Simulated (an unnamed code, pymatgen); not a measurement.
# Powder pattern of Be2Al3

```cif
data_sample
_cell_length_a 3.97541
_cell_length_b 3.97541
_cell_length_c 5.14035
_cell_angle_alpha 90.0000
_cell_angle_beta 90.0000
_cell_angle_gamma 120.0000
_space_group_name_H-M_alt 'P-3m1'
_space_group_IT_number 164
loop_
_space_group_symop_operation_xyz
  'x,y,z'
  '-x,-y,-z'
  '-y,x-y,z'
  'y,-x+y,-z'
  '-x+y,-x,z'
  'x-y,x,-z'
  'y,x,-z'
  '-y,-x,z'
  'x-y,-y,-z'
  '-x+y,y,z'
  '-x,-x+y,-z'
  'x,x-y,z'
loop_
_atom_site_label
_atom_site_type_symbol
_atom_site_fract_x
_atom_site_fract_y
_atom_site_fract_z
_atom_site_occupancy
  Al1 Al 0.666667 0.333333 0.65176 1
  Al2 Al 0.000000 0.000000 0.000000 1
  Be1 Be 0.666667 0.333333 0.16934 1
```

A made-up structure: cell and coordinates come from a PBEsol relaxation of a made-up starting structure.

Predict the lines for Cu Kα (mean) X-rays, λ = 1.54184 Å, 5° to 90° (lines of intensity 2 or more), with isotropic B of 0.78 Å² (Al) and 1.09 Å² (Be).

```tsv
2θ (°)	d (Å)	I	hkl
31.270	2.8605	100.0	011
43.964	2.0596	64.1	102
45.641	1.9877	56.8	110
53.477	1.7134	6.1	003
56.366	1.6323	16.6	201
65.233	1.4302	17.6	022
72.885	1.2978	13.0	113
75.342	1.2615	12.5	121
79.632	1.2039	8.6	014
83.218	1.1609	16.1	212
84.407	1.1476	7.7	300
```

The strongest lines are 011 at 31.27°, 102 at 43.96° and 110 at 45.64°. Calculated with pymatgen: kinematic powder X-ray diffraction, neutral independent atoms without anomalous dispersion, Lorentz-polarisation factor of an unpolarised beam without monochromator. In this Laue class inequivalent planes fall at the same angle; a line is named by one strong member, which may differ between radiations.

Intensity goes as |F|² × multiplicity × Lorentz-polarisation factor, with F = Σ f exp(−B s²) × Σ exp 2πi(hx + ky + lz) over the elements, s = sin θ/λ (f in electrons):

| hkl | s (Å⁻¹) | Al: f·T × phase sum | Be: f·T × phase sum | abs F | m | LP | I |
| --- | --- | --- | --- | --- | --- | --- | --- |
| 011 | 0.175 | 9.36 × (2.99) | 2.17 × (-2.00) | 23.7 | 6 | 24.7 | 100.0 |
| 300 | 0.436 | 5.54 × (3.00) | 1.21 × (2.00) | 19.0 | 6 | 3.0 | 7.9 |
| 110 | 0.252 | 8.01 × (3.00) | 1.69 × (2.00) | 27.4 | 6 | 10.7 | 58.2 |

For 011, |F| is 73 % of what all atoms in phase would give; for 300 it is 100 %.

Give the powder pattern for neutrons of λ = 1.1545 Å, 2θ from 1° to 50° (lines of intensity 1 or more; isotropic B of 1 Å² (Al) and 1.09 Å² (Be)).

```tsv
2θ (°)	d (Å)	I	hkl
12.896	5.1403	14.9	001
19.305	3.4428	24.3	100
23.285	2.8605	27.6	101
25.958	2.5702	3.6	002
32.554	2.0596	100.0	102
33.765	1.9877	84.6	110
36.283	1.8539	10.6	111
39.186	1.7214	5.5	200
41.420	1.6323	8.1	021
43.077	1.5723	7.4	112
44.211	1.5340	9.6	013
47.607	1.4302	44.3	022
```

The strongest lines are 102 at 32.55°, 110 at 33.77° and 022 at 47.61°. These are simulated lines (pymatgen; kinematic powder neutron diffraction, constant wavelength, bound coherent scattering lengths of natural elements, Lorentz factor 1/(sin² θ cos θ), nuclear scattering alone). In this Laue class inequivalent planes fall at the same angle; a line is named by one strong member, which may differ between radiations.

Scattering powers: Al Z = 13, b = 3.449 fm and Be Z = 4, b = 7.79 fm.

Run times and hardware (Be2Al3), all on 4 threads of Arm Neoverse V1, shared host:

| program | run | level | atoms | k-mesh | cutoff | wall time |
| --- | --- | --- | --- | --- | --- | --- |
| pymatgen | X-ray powder pattern | – | – | – | – | 1.4 s |
| pymatgen | neutron powder pattern | – | – | – | – | 1.4 s |
| unnamed code | cell relaxation | PBEsol | 5 | 8×8×6 | 420 eV | 9.4 s |

[Logs are printed without paths, hosts, clocks, repeated set-up lines and the standing remarks that a program may print on its own settings, such as how far it seeks lower states.]

[A formula made up here can match a known compound.]
